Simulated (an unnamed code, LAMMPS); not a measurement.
# Site preference of a vacancy of Si in glassy Ca3Al2Si3O12 (120 atoms), part 2 of 3

At which site of glassy Ca3Al2Si3O12 (120 atoms) does a vacancy of Si cost least, and what about the site decides it?

unnamed code; Kohn-Sham DFT, PBE, PAW (set soft_2), plane waves.

The cell: 12 Al, 18 Ca, 72 O and 18 Si. The quench rate of 10 K/ps is orders of magnitude faster than experiment. The starting topology of bonds comes from the classical model. Sampling is at Γ alone, for a cell whose shortest periodic width is 12 Å.

So far. Step 2 (Single point at the start): The r.m.s. force at the start is 1.5 eV/Å. Step 3 (Relaxation): The relaxation converged after 13 steps, 12.3 eV below its start, with a largest force component of 0.021 eV/Å.

### Step 4. Single point at the relaxed geometry

One more single point at the end of the walk gives the fuller output and checks the residual forces.

File input.yaml:

```yaml
crystal:
  lattice:
    - [11.66705, 0.0, 0.0]
    - [0.0, 11.66705, 0.0]
    - [0.0, 0.0, 11.66705]
  atoms:
    - { symbol: Al, position: [0.1579, 0.82654, 0.66402] }
    - { symbol: Al, position: [0.41268, 0.87627, 0.31815] }
    - { symbol: Al, position: [0.00935, 0.94571, 0.89256] }
    - { symbol: Al, position: [0.6026, 0.29872, 0.50153] }
    - { symbol: Al, position: [0.7605, 0.20226, 0.91827] }
    - { symbol: Al, position: [0.16695, 0.37322, 0.09341] }
    [... 108 atom lines left out ...]
    - { symbol: Si, position: [0.96208, 0.71039, 0.53826] }
    - { symbol: Si, position: [0.07995, 0.15609, 0.73194] }
    - { symbol: Si, position: [0.34245, 0.01507, 0.10912] }
    - { symbol: Si, position: [0.57622, 0.72965, 0.4595] }
    - { symbol: Si, position: [0.40936, 0.46437, 0.14331] }
    - { symbol: Si, position: [0.71476, 0.74323, 0.2562] }
kpoints:
  mp_grid: { grid: [1, 1, 1] }
hamiltonian:
  xc: pbe
scf:
  occupations: { method: gaussian, width: 0.025 }
output:
  forces: true
  stress: true
  populations: intrinsic
  dos:
    method: { smearing: { sigma: 0.1 } }
    de: 0.1
    projected: { site_lists: { Al: [Al], Ca: [Ca], O: [O], Si: [Si] } }
  eigenvalues: true
  write_density: true
  write_potential: true
  volumetric_format: npy
```

Launch:

```console
$ dft run input.yaml --threads 4 --pin off --max-ram 8192MiB --backend cpu --events-out ev --progress --plain --runs-dir out
```

Numbers of over 12 decimals in the logs are rounded to 6 here.

What it wrote:

```text
[...]
Crystal: 120 atoms, lattice volume = 1588.119 Å³
Basis set: ecut = 420 eV, 31103 PW (Γ), exchange–correlation on 160×160×160 points (8 copies of the dense FFT grid, shifted against one another)
Bands: 480, of which v1, the nominal top of the filled ones, is band 360 counted from 1 (359 counted from 0)
Symmetry: 1 space group operations
[...]
k-points: 1
[...]
SCF iter   1: F=—  HF=-91624.804283 eV  |F-HF|=—  |Δ(HF+E_count)|=         —  Δρ=1.90e-3  dr2=7.58e-2  ethr=1.77e-3  ⟨swp⟩=6.0  Hψ=2058  notcnv=0  defer=111
[...]
SCF iter   9: F=-91624.812814 eV  HF=-91624.812814 eV  |F-HF|=2.28e-8  |Δ(HF+E_count)|=   8.76e-8  Δρ=1.82e-6  dr2=5.40e-8  ethr=1.39e-11  ⟨swp⟩=19.0  Hψ=4475  notcnv=0
SCF 1 converged in 9 iterations: F = -91624.812814 eV  dr2 = 5.40e-8
[...]
SCF converged after 9 iterations
Free energy (F): -91624.812814 eV
[...]
Internal energy: -91624.812814 eV  (E = F + TS)
E sigma→0 (E₀):  -91624.812814 eV
Fermi energy:    6.861043 eV
[...]
--- Forces (eV/Å), atoms counted from 1 ---
  atom   1  Al    -0.00275653     0.00210133    -0.01230289
  atom   2  Al    -0.00636753     0.01267153    -0.00899767
  atom   3  Al     0.01459985    -0.00152528    -0.00540998
  atom   4  Al     0.01018073    -0.00250416    -0.00816997
  atom   5  Al     0.00716596    -0.02122806     0.00081340
  atom   6  Al     0.00083219     0.00443884    -0.00114271
  atom   7  Al     0.00279665    -0.00068201    -0.00847212
  atom   8  Al     0.00995408    -0.00260442    -0.00577831
  atom   9  Al    -0.00582741     0.00492511    -0.00379264
  atom  10  Al    -0.00938550     0.00297442    -0.00139360
  atom  11  Al    -0.01151601     0.00828597    -0.00318292
  atom  12  Al     0.01620656    -0.00657484    -0.00618114
  atom  13  Ca    -0.00078953     0.00032896     0.00381057
  atom  14  Ca     0.00097254     0.00403059    -0.00020726
[...]
atom 119  Si    -0.00782192    -0.01124858    -0.01070901
  atom 120  Si    -0.00644040     0.01367012     0.00177142
  max |Σ_I F_I| component: 3.67e-4 eV/Å
--- Stress (GPa, compression-positive) ---
        1.018770      -1.353744       0.246599
       -1.353739      -0.115737      -0.969638
        0.246601      -0.969633      -0.409183
  P = ⅓ Tr σ = 0.1646 GPa (1.646 kbar)
--- Band table (eV) ---
[...]
--- intrinsic populations: 120 sites ---
  site symbol       q [e]
     0     Al      1.7937
     1     Al      1.7148
     2     Al      1.8018
[...]
119     Si      2.3993
  spilling = 0.000000 (of n_electrons = 720.000000)
```

The job ended after 29 s (4 threads of Arm Neoverse V2, shared host; peak memory 2.3 GiB; 1.9 min of CPU time).

Numbers from this run:

| Item | Value |
| --- | --- |
| free energy | -91624.8128 eV |
| free energy per atom | -763.5401 eV/atom |
| SCF cycles | 9 |
| pressure | 0.1646 GPa |
| r.m.s. force component | 0.00646 eV/Å |
| longest force | 0.03252 eV/Å |
| Fermi energy | 6.861 eV |
| gap (highest filled to lowest empty level) | 3.934 eV |

Intrinsic-atomic-orbital charges by element and coordination:

```csv
element,coordination,atoms,mean charge (e),spread,least,most
Al,all,12,1.24,0.0354,1.20,1.29
Al,4,9,1.25,0.0294,1.21,1.29
Al,5,3,1.20,0.0016,1.20,1.20
Ca,all,18,1.77,0.0161,1.73,1.80
Ca,4,1,1.77,0,1.77,1.77
Ca,5,3,1.77,0.0181,1.76,1.80
Ca,6,9,1.77,0.0183,1.73,1.80
Ca,7,5,1.78,0.0099,1.76,1.79
O,all,72,-1.05,0.0991,-1.30,-0.903
O,2,9,-0.955,0.0703,-1.15,-0.903
O,3,40,-1.03,0.0876,-1.30,-0.930
O,4,22,-1.12,0.0833,-1.22,-0.981
O,5,1,-1.07,0,-1.07,-1.07
Si,all,18,1.61,0.038,1.54,1.69
```

Density of states as counts of states in windows of 1 eV (from the Fermi level), total and the larger projections:

```csv
from (eV),to (eV),total,O p,Si p
-10,-9,14.1,9.6,0.6
-9,-8,17.2,12.1,0.8
-8,-7,29.9,22.4,3.0
-7,-6,50.0,38.8,5.1
-6,-5,67.1,55.9,3.7
-5,-4,87.8,79.4,1.8
-4,-3,94.8,89.2,1.0
-3,-2,66.5,63.6,0.5
-2,-1,2.5,2.4,0.0
-1,1,0.0,0.0,0.0
1,2,1.7,0.0,0.0
2,3,0.4,0.0,0.0
3,4,35.2,2.1,1.7
4,5,74.5,3.5,4.2
```

Between -26 and -10 eV lie 254 more states.

The stored curve holds about 684 of the 720 electrons; the rest, give or take the few that broadening carries across the Fermi level, lie in deeper levels below its range.

The levels nearest the highest filled one (over half full), pooled over k-points and spins:

```csv
level less the highest filled one (eV),occupation
-0.218,2
-0.135,2
-0.0988,2
-0.0428,2
-0.022,2
0,2
3.93,0
5.17,0
5.18,0
5.36,0
5.44,0
5.47,0
```

Valence density in the ab plane at fractional z = 0.396, with atoms of Al and Ca and O and Si within 0.2 Å of it. It is the smooth field of the valence electrons, not physical close to the nuclei.

Ten steps, logarithmic in the rise over the least value, from '0' (0.0 e/Å³) to '9' (6.6 e/Å³), each cell a mean:
```
100000002489974211124565310124554
410000001357753234432221101147997
410000000123332468874210011258998
310000000122222479985210111136776
210000001344322357864221110012343
421000012455421234544444321013465
741000012454321223335688641124799
741000012232222344335799842124799
421001222221124554323577632113566
210113443210124554311233334432222
111124443210012343211111368874211
443334443100011211233433489986223
886533332100012211246765468874246
997531232100012222346775334432247
776433443210112322234553211111136
333234554211122222222321111211123
221123444212333212244432111111122
653112332224564212467753110111246
985211111124554212468863100002479
985211112222332101246542100012479
653222222221110000123332111111245
221123221222110000025776311111122
000011111245532000147998621221110
000000012478863100137998521111110
```
Columns run along a (11.7 Å), rows up along b (11.7 Å). Atoms in or near the plane, at fractional coordinates: Al at (0.51, 0.48), Ca at (0.93, 0.90), Ca at (0.67, 0.04), Ca at (0.81, 0.51), O at (0.02, 0.43), O at (0.96, 0.70), O at (0.69, 0.68), O at (0.35, 0.98), O at (0.54, 0.85), O at (0.00, 0.20), Si at (0.16, 0.44).

Electrostatic potential energy in the ab plane at fractional z = 0.396, with atoms of Al and Ca and O and Si within 0.2 Å of it. With pseudopotentials it is smooth inside the atoms' cores, unlike the true potential.

Ten even steps from '0' (-43 eV) to '9' (11 eV), each cell a mean:
```
899999999940159999987546789987557
789999999985578999999888999862002
689999999999877874369999999861001
799999999999877850038999999975225
999999999999999984368999999998888
999999999988999997667889999999978
699999999989999987546633699999511
599999998889999998777400499999411
999999998889999888999855799999877
999999999999999888999999987678999
999999899999998877789999741137899
999876689999997666679999720005899
336620158999987677677679841137896
003500037999998666687569987788994
557732368999999888899899999999997
999988889999999999999999999999999
999999999998778899998999999999999
799999999987556899974589999999997
149999999987556899963479999999961
148999999998878899998899999999961
789888899999999999998888999999998
999887889999999999986434799999999
999888899999999999872000589999999
999999999962379999873001589999888
```
Columns run along a (11.7 Å; values clipped at the 3rd and 97th percentile), rows up along b (11.7 Å). Atoms in or near the plane, at fractional coordinates: Al at (0.51, 0.48), Ca at (0.93, 0.90), Ca at (0.67, 0.04), Ca at (0.81, 0.51), O at (0.02, 0.43), O at (0.96, 0.70), O at (0.69, 0.68), O at (0.35, 0.98), O at (0.54, 0.85), O at (0.00, 0.20), Si at (0.16, 0.44).

Between filled and empty levels lie 3.93 eV (at Γ alone); a semilocal functional tends to put such gaps too low. In a disordered cell it changes from sample to sample, and tail or defect levels can set it. Mean intrinsic-atomic-orbital charges: Al +1.24, Ca +1.77, O -1.05, Si +1.61 e.

### Step 5. Vacancy of Si, site Si111

The site has 4 bonded neighbours (O4) at 1.66 Å on average, by cutoffs that count no bonds between two metal atoms or like ions. The change is made in the relaxed cell and the atoms are relaxed again, with spin allowed.

File input.yaml:

```yaml
crystal:
  lattice:
    - [11.66705, 0.0, 0.0]
    - [0.0, 11.66705, 0.0]
    - [0.0, 0.0, 11.66705]
  atoms:
    [... atom lines 1 to 107 left out ...]
    - { symbol: Si, position: [0.36572, 0.71327, 0.80229] }
    - { symbol: Si, position: [0.79909, 0.30432, 0.68451] }
    - { symbol: Si, position: [0.3065, 0.02557, 0.53024] }
    - { symbol: Si, position: [0.80008, 0.77113, 0.87338] }
    - { symbol: Si, position: [0.72147, 0.2507, 0.25669] }
    - { symbol: Si, position: [0.0055, 0.18482, 0.04353] }
    - { symbol: Si, position: [0.96208, 0.71039, 0.53826] }
    [... atom lines 115 to 119 left out ...]
magnetization:
  spin_polarized: true
kpoints:
  mp_grid: { grid: [1, 1, 1] }
hamiltonian:
  xc: pbe
scf:
  occupations: { method: fermi_dirac, width: 0.025 }
  lower_state_search: "off"
output:
  forces: true
  eigenvalues: true
relax:
  f_tol: 0.05
  max_steps: 90
```

What it wrote:

```text
[...]
Crystal: 119 atoms, lattice volume = 1588.119 Å³
Basis set: ecut = 420 eV, 31103 PW (Γ), exchange–correlation on 160×160×160 points (8 copies of the dense FFT grid, shifted against one another)
Bands: 479, of which v1, the nominal top of the filled ones, is band 358 counted from 1 (357 counted from 0)
Symmetry: 1 space group operations
[...]
k-points: 1
[...]
Starting moments: Σ|m| = 2.4 μB on 4 of 119 sites
[...]
SCF iter   1: F=—  HF=-91042.479586 eV  |F-HF|=—  |Δ(HF+E_count)|=         —  Δρ=4.72e-2 (↑4.53e-2 ↓4.72e-2)  dr2=2.23e2  dr2_m=5.33e-1  M=2.253 μB ∫|m|=2.810 μB  β_m=0.30  ethr=3.10e-3  ⟨swp⟩=9.0  Hψ=4793  notcnv=0  defer=84
[...]
spin=Collinear: Resta preconditioning applied to the charge; magnetization (m = ρ↑ − ρ↓) channel mixes plain (no charge-response kernel on spin).
SCF iter   2: F=—  HF=-91006.594551 eV  |F-HF|=—  |Δ(HF+E_count)|=    3.59e1  Δρ=3.43e-2 (↑2.96e-2 ↓3.43e-2)  dr2=1.25e2  dr2_m=5.45e-1  M=2.175 μB ∫|m|=2.446 μB  β_m=0.30  ethr=3.10e-3  ⟨swp⟩=3.0  Hψ=1806  notcnv=0  defer=228
[...]
spin=Collinear: Kerker preconditioning applied to the charge; magnetization (m = ρ↑ − ρ↓) channel mixes plain (no charge-response kernel on spin).
SCF iter   3: F=—  HF=-90993.596258 eV  |F-HF|=—  |Δ(HF+E_count)|=    1.30e1  Δρ=2.24e-2 (↑2.14e-2 ↓2.24e-2)  dr2=6.50e1  dr2_m=3.70e-1  M=3.076 μB ∫|m|=3.280 μB  β_m=1.00  ethr=3.10e-3  ⟨swp⟩=3.0  Hψ=1370  notcnv=0  defer=227
[...]
SCF iter  13: F=—  HF=-90974.199794 eV  |F-HF|=—  |Δ(HF+E_count)|=   1.53e-2  Δρ=1.82e-3 (↑1.77e-3 ↓1.82e-3)  dr2=2.10e-1  dr2_m=3.36e-2  M=4.000 μB ∫|m|=4.188 μB  β_m=0.30  ethr=3.97e-5  ⟨swp⟩=3.0  Hψ=1548  notcnv=0  defer=230
[...]
spin-set hold released at iteration 13 (site moments contracting): the magnetisation degrees of freedom join the quasi-Newton model from the next iteration; the mixer history was flushed
SCF iter  14: F=—  HF=-90974.209527 eV  |F-HF|=—  |Δ(HF+E_count)|=   9.73e-3  Δρ=2.83e-3 (↑1.29e-3 ↓2.83e-3)  dr2=2.10e-1  dr2_m=5.46e-2  M=4.000 μB ∫|m|=4.193 μB  β_m=0.64  ethr=2.94e-5  ⟨swp⟩=3.0  Hψ=955  notcnv=0  defer=230
[...]
SCF iter  24: F=-90974.200663 eV  HF=-90974.200667 eV  |F-HF|=4.62e-6  |Δ(HF+E_count)|=   2.54e-6  Δρ=3.19e-5 (↑7.78e-6 ↓3.19e-5)  dr2=1.28e-5  dr2_m=4.26e-6  M=4.000 μB ∫|m|=4.203 μB  ethr=8.73e-9  ⟨swp⟩=14.0  Hψ=5771  notcnv=0
SCF 1 converged in 24 iterations: F = -90974.200663 eV  dr2 = 1.28e-5
[...]
relax step   1: F+E_penalty+E_count = -90974.20066261 eV  Δ(F+E_penalty+E_count) = +0.000e0 eV  max|allowed force component| = 1.116e0 eV/Å  Δτ_max = 0.0000 Å  (24 SCF iters, dr2 threshold 6.25e-5 eV, accepted)
[... from here on, the SCF cycles and remarks between the steps are left out ...]
relax step   2: F+E_penalty+E_count = -90974.77112310 eV  Δ(F+E_penalty+E_count) = -5.705e-1 eV  max|allowed force component| = 6.659e-1 eV/Å  Δτ_max = 0.1949 Å  (16 SCF iters, dr2 threshold 7.78e-5 eV, accepted)
relax step   3: F+E_penalty+E_count = -90975.12052067 eV  Δ(F+E_penalty+E_count) = -3.494e-1 eV  max|allowed force component| = 5.589e-1 eV/Å  Δτ_max = 0.1905 Å  (16 SCF iters, dr2 threshold 2.77e-5 eV, accepted)
relax step   4: F+E_penalty+E_count = -90975.38204470 eV  Δ(F+E_penalty+E_count) = -2.615e-1 eV  max|allowed force component| = 6.009e-1 eV/Å  Δτ_max = 0.2000 Å  (13 SCF iters, dr2 threshold 1.00e-4 eV, accepted)
relax step   5: F+E_penalty+E_count = -90975.62346325 eV  Δ(F+E_penalty+E_count) = -2.414e-1 eV  max|allowed force component| = 2.822e-1 eV/Å  Δτ_max = 0.1950 Å  (12 SCF iters, dr2 threshold 1.00e-4 eV, accepted)
relax step   6: F+E_penalty+E_count = -90975.64401813 eV  Δ(F+E_penalty+E_count) = -2.055e-2 eV  max|allowed force component| = 1.586e0 eV/Å  Δτ_max = 0.1951 Å  (15 SCF iters, dr2 threshold 1.76e-5 eV, accepted)
relax step   7: F+E_penalty+E_count = -90975.66897074 eV  Δ(F+E_penalty+E_count) = -2.495e-2 eV  max|allowed force component| = 3.888e-1 eV/Å  Δτ_max = 0.2000 Å  (14 SCF iters, dr2 threshold 1.00e-4 eV, accepted)
relax step   8: F+E_penalty+E_count = -90975.80258902 eV  Δ(F+E_penalty+E_count) = -1.336e-1 eV  max|allowed force component| = 3.175e-1 eV/Å  Δτ_max = 0.1444 Å  (13 SCF iters, dr2 threshold 9.45e-6 eV, accepted)
relax step   9: F+E_penalty+E_count = -90975.57671444 eV  Δ(F+E_penalty+E_count) = +2.259e-1 eV  max|allowed force component| = 6.190e-1 eV/Å  Δτ_max = 0.2000 Å  (21 SCF iters, dr2 threshold 6.30e-6 eV, rejected (line search))
relax step  10: F+E_penalty+E_count = -90975.83563546 eV  Δ(F+E_penalty+E_count) = -3.305e-2 eV  max|allowed force component| = 8.378e-2 eV/Å  Δτ_max = 0.0459 Å  (19 SCF iters, accepted)
relax step  11: F+E_penalty+E_count = -90975.83566128 eV  Δ(F+E_penalty+E_count) = -2.582e-5 eV  max|allowed force component| = 1.090e-1 eV/Å  Δτ_max = 0.1000 Å  (17 SCF iters, accepted)
relax step  12: F+E_penalty+E_count = -90975.84410310 eV  Δ(F+E_penalty+E_count) = -8.442e-3 eV  max|allowed force component| = 3.999e-2 eV/Å  Δτ_max = 0.0339 Å  (16 SCF iters, accepted)
SCF converged after 16 iterations
Magnetization: 3.9848 μB (359.9924 up, 356.0076 down)
Absolute magnetization: 4.2956 μB (∫|ρ↑−ρ↓|, with the PAW one-centre terms)
[...]
Per-site moments (μB) at R_I (Å): [(-4.1336161127664785e-5, 0.726510), (0.000308677, 0.709912), (-0.000457371, 0.747545), (0.000104793, 0.745598), (-9.626991029256989e-6, 0.720287), [...]
Free energy (F): -90975.844103 eV
[...]
Internal energy: -90975.819045 eV  (E = F + TS)
E sigma→0 (E₀):  -90975.831574 eV
Entropy (-TS):   -0.025058 eV (-0.211 meV/atom)
Fermi energy:    4.740086 eV
[...]
--- Forces (eV/Å), atoms counted from 1 ---
  atom   1  Al    -0.01110808     0.00048920    -0.02137155
  atom   2  Al     0.00002175     0.00843120     0.00175411
  atom   3  Al    -0.00578651     0.00341681     0.01124470
  atom   4  Al    -0.01525727     0.00195825     0.00936855
  atom   5  Al     0.00365284    -0.00387765     0.00856768
  atom   6  Al     0.02811082     0.00204806     0.01701870
  atom   7  Al     0.01169828     0.00916135     0.00056505
  atom   8  Al    -0.00308842    -0.01744961     0.01356454
  atom   9  Al     0.00015341    -0.00557650     0.00624482
  atom  10  Al     0.00195666    -0.00066744     0.01006686
  atom  11  Al    -0.00511727    -0.00199684    -0.00468960
  atom  12  Al     0.00372888     0.01128912    -0.00213003
  atom  13  Ca    -0.00044561    -0.00779321    -0.00082132
  atom  14  Ca     0.00889834     0.00869128     0.00173494
[...]
atom 118  Si    -0.01122726    -0.02349581     0.00984077
  atom 119  Si    -0.00371972     0.01121024    -0.00334785
  max |Σ_I F_I| component: 1.17e-4 eV/Å
--- Band table (eV) ---
[...]
--- Relaxed structure (12 steps of the walk, 11 accepted, 0 SCFs on fresh bases) ---
  F+E_penalty+E_count = -90975.84410310 eV   max|allowed force component| = 3.999e-2 eV/Å
  atoms:
    - { symbol: Al, position: [0.162567, 0.829776, 0.662239] }
    - { symbol: Al, position: [0.414638, 0.888548, 0.315450] }
    - { symbol: Al, position: [0.012708, 0.943173, 0.888238] }
    - { symbol: Al, position: [0.600158, 0.299543, 0.500181] }
[...]
- { symbol: Si, position: [0.713244, 0.745757, 0.255477] }
```

The job ended after 12 min (4 threads; peak memory 3.9 GiB).

The relaxation converged after 12 steps, 1.64 eV below its start, with a largest force component of 0.040 eV/Å.

The surroundings of the place of the removed atom, after relaxation: 10 atoms, nearest first, with positions taken from that point. Atoms keep their numbers of the cell before the removal, where the removed atom was number 111.

```csv
atom,x,y,z,distance (Å),bonds,moment (μB)
O47,-0.05,-1.58,-1.00,1.87,3,0.67
O67,0.54,1.62,-0.76,1.87,3,0.14
O49,-2.02,-0.09,0.14,2.02,4,0.52
O62,0.71,0.41,2.09,2.25,3,0.75
Al12,-1.95,-1.50,-1.12,2.70,6,-0.01
O57,-1.24,-0.30,-2.42,2.74,3,0.33
Ca25,-1.53,1.79,-1.53,2.81,7,0.00
Ca17,-1.48,-0.10,2.49,2.90,7,0.00
Ca13,1.23,2.50,1.17,3.02,6,0.00
Ca30,2.21,-1.94,-0.74,3.03,6,0.00
```

The column of bonds counts only the pairs O-Ca within 3.18 Å, O-Si within 2.08 Å, O-Al within 2.27 Å; other neighbours, such as metal atoms beside each other in a compound, aren't counted, and periodic images can show an atom twice.

The largest move is 0.69 Å, by O47.

(Part 2 of 3 ends here.)

[Logs are printed without paths, hosts, clocks, repeated set-up lines and the standing remarks that a program may print on its own settings, such as how far it seeks lower states.]

[Hosts, paths, dates, database ids (printed as entryN), source tags and the programs' standing remarks are cut or masked in the printed files.]
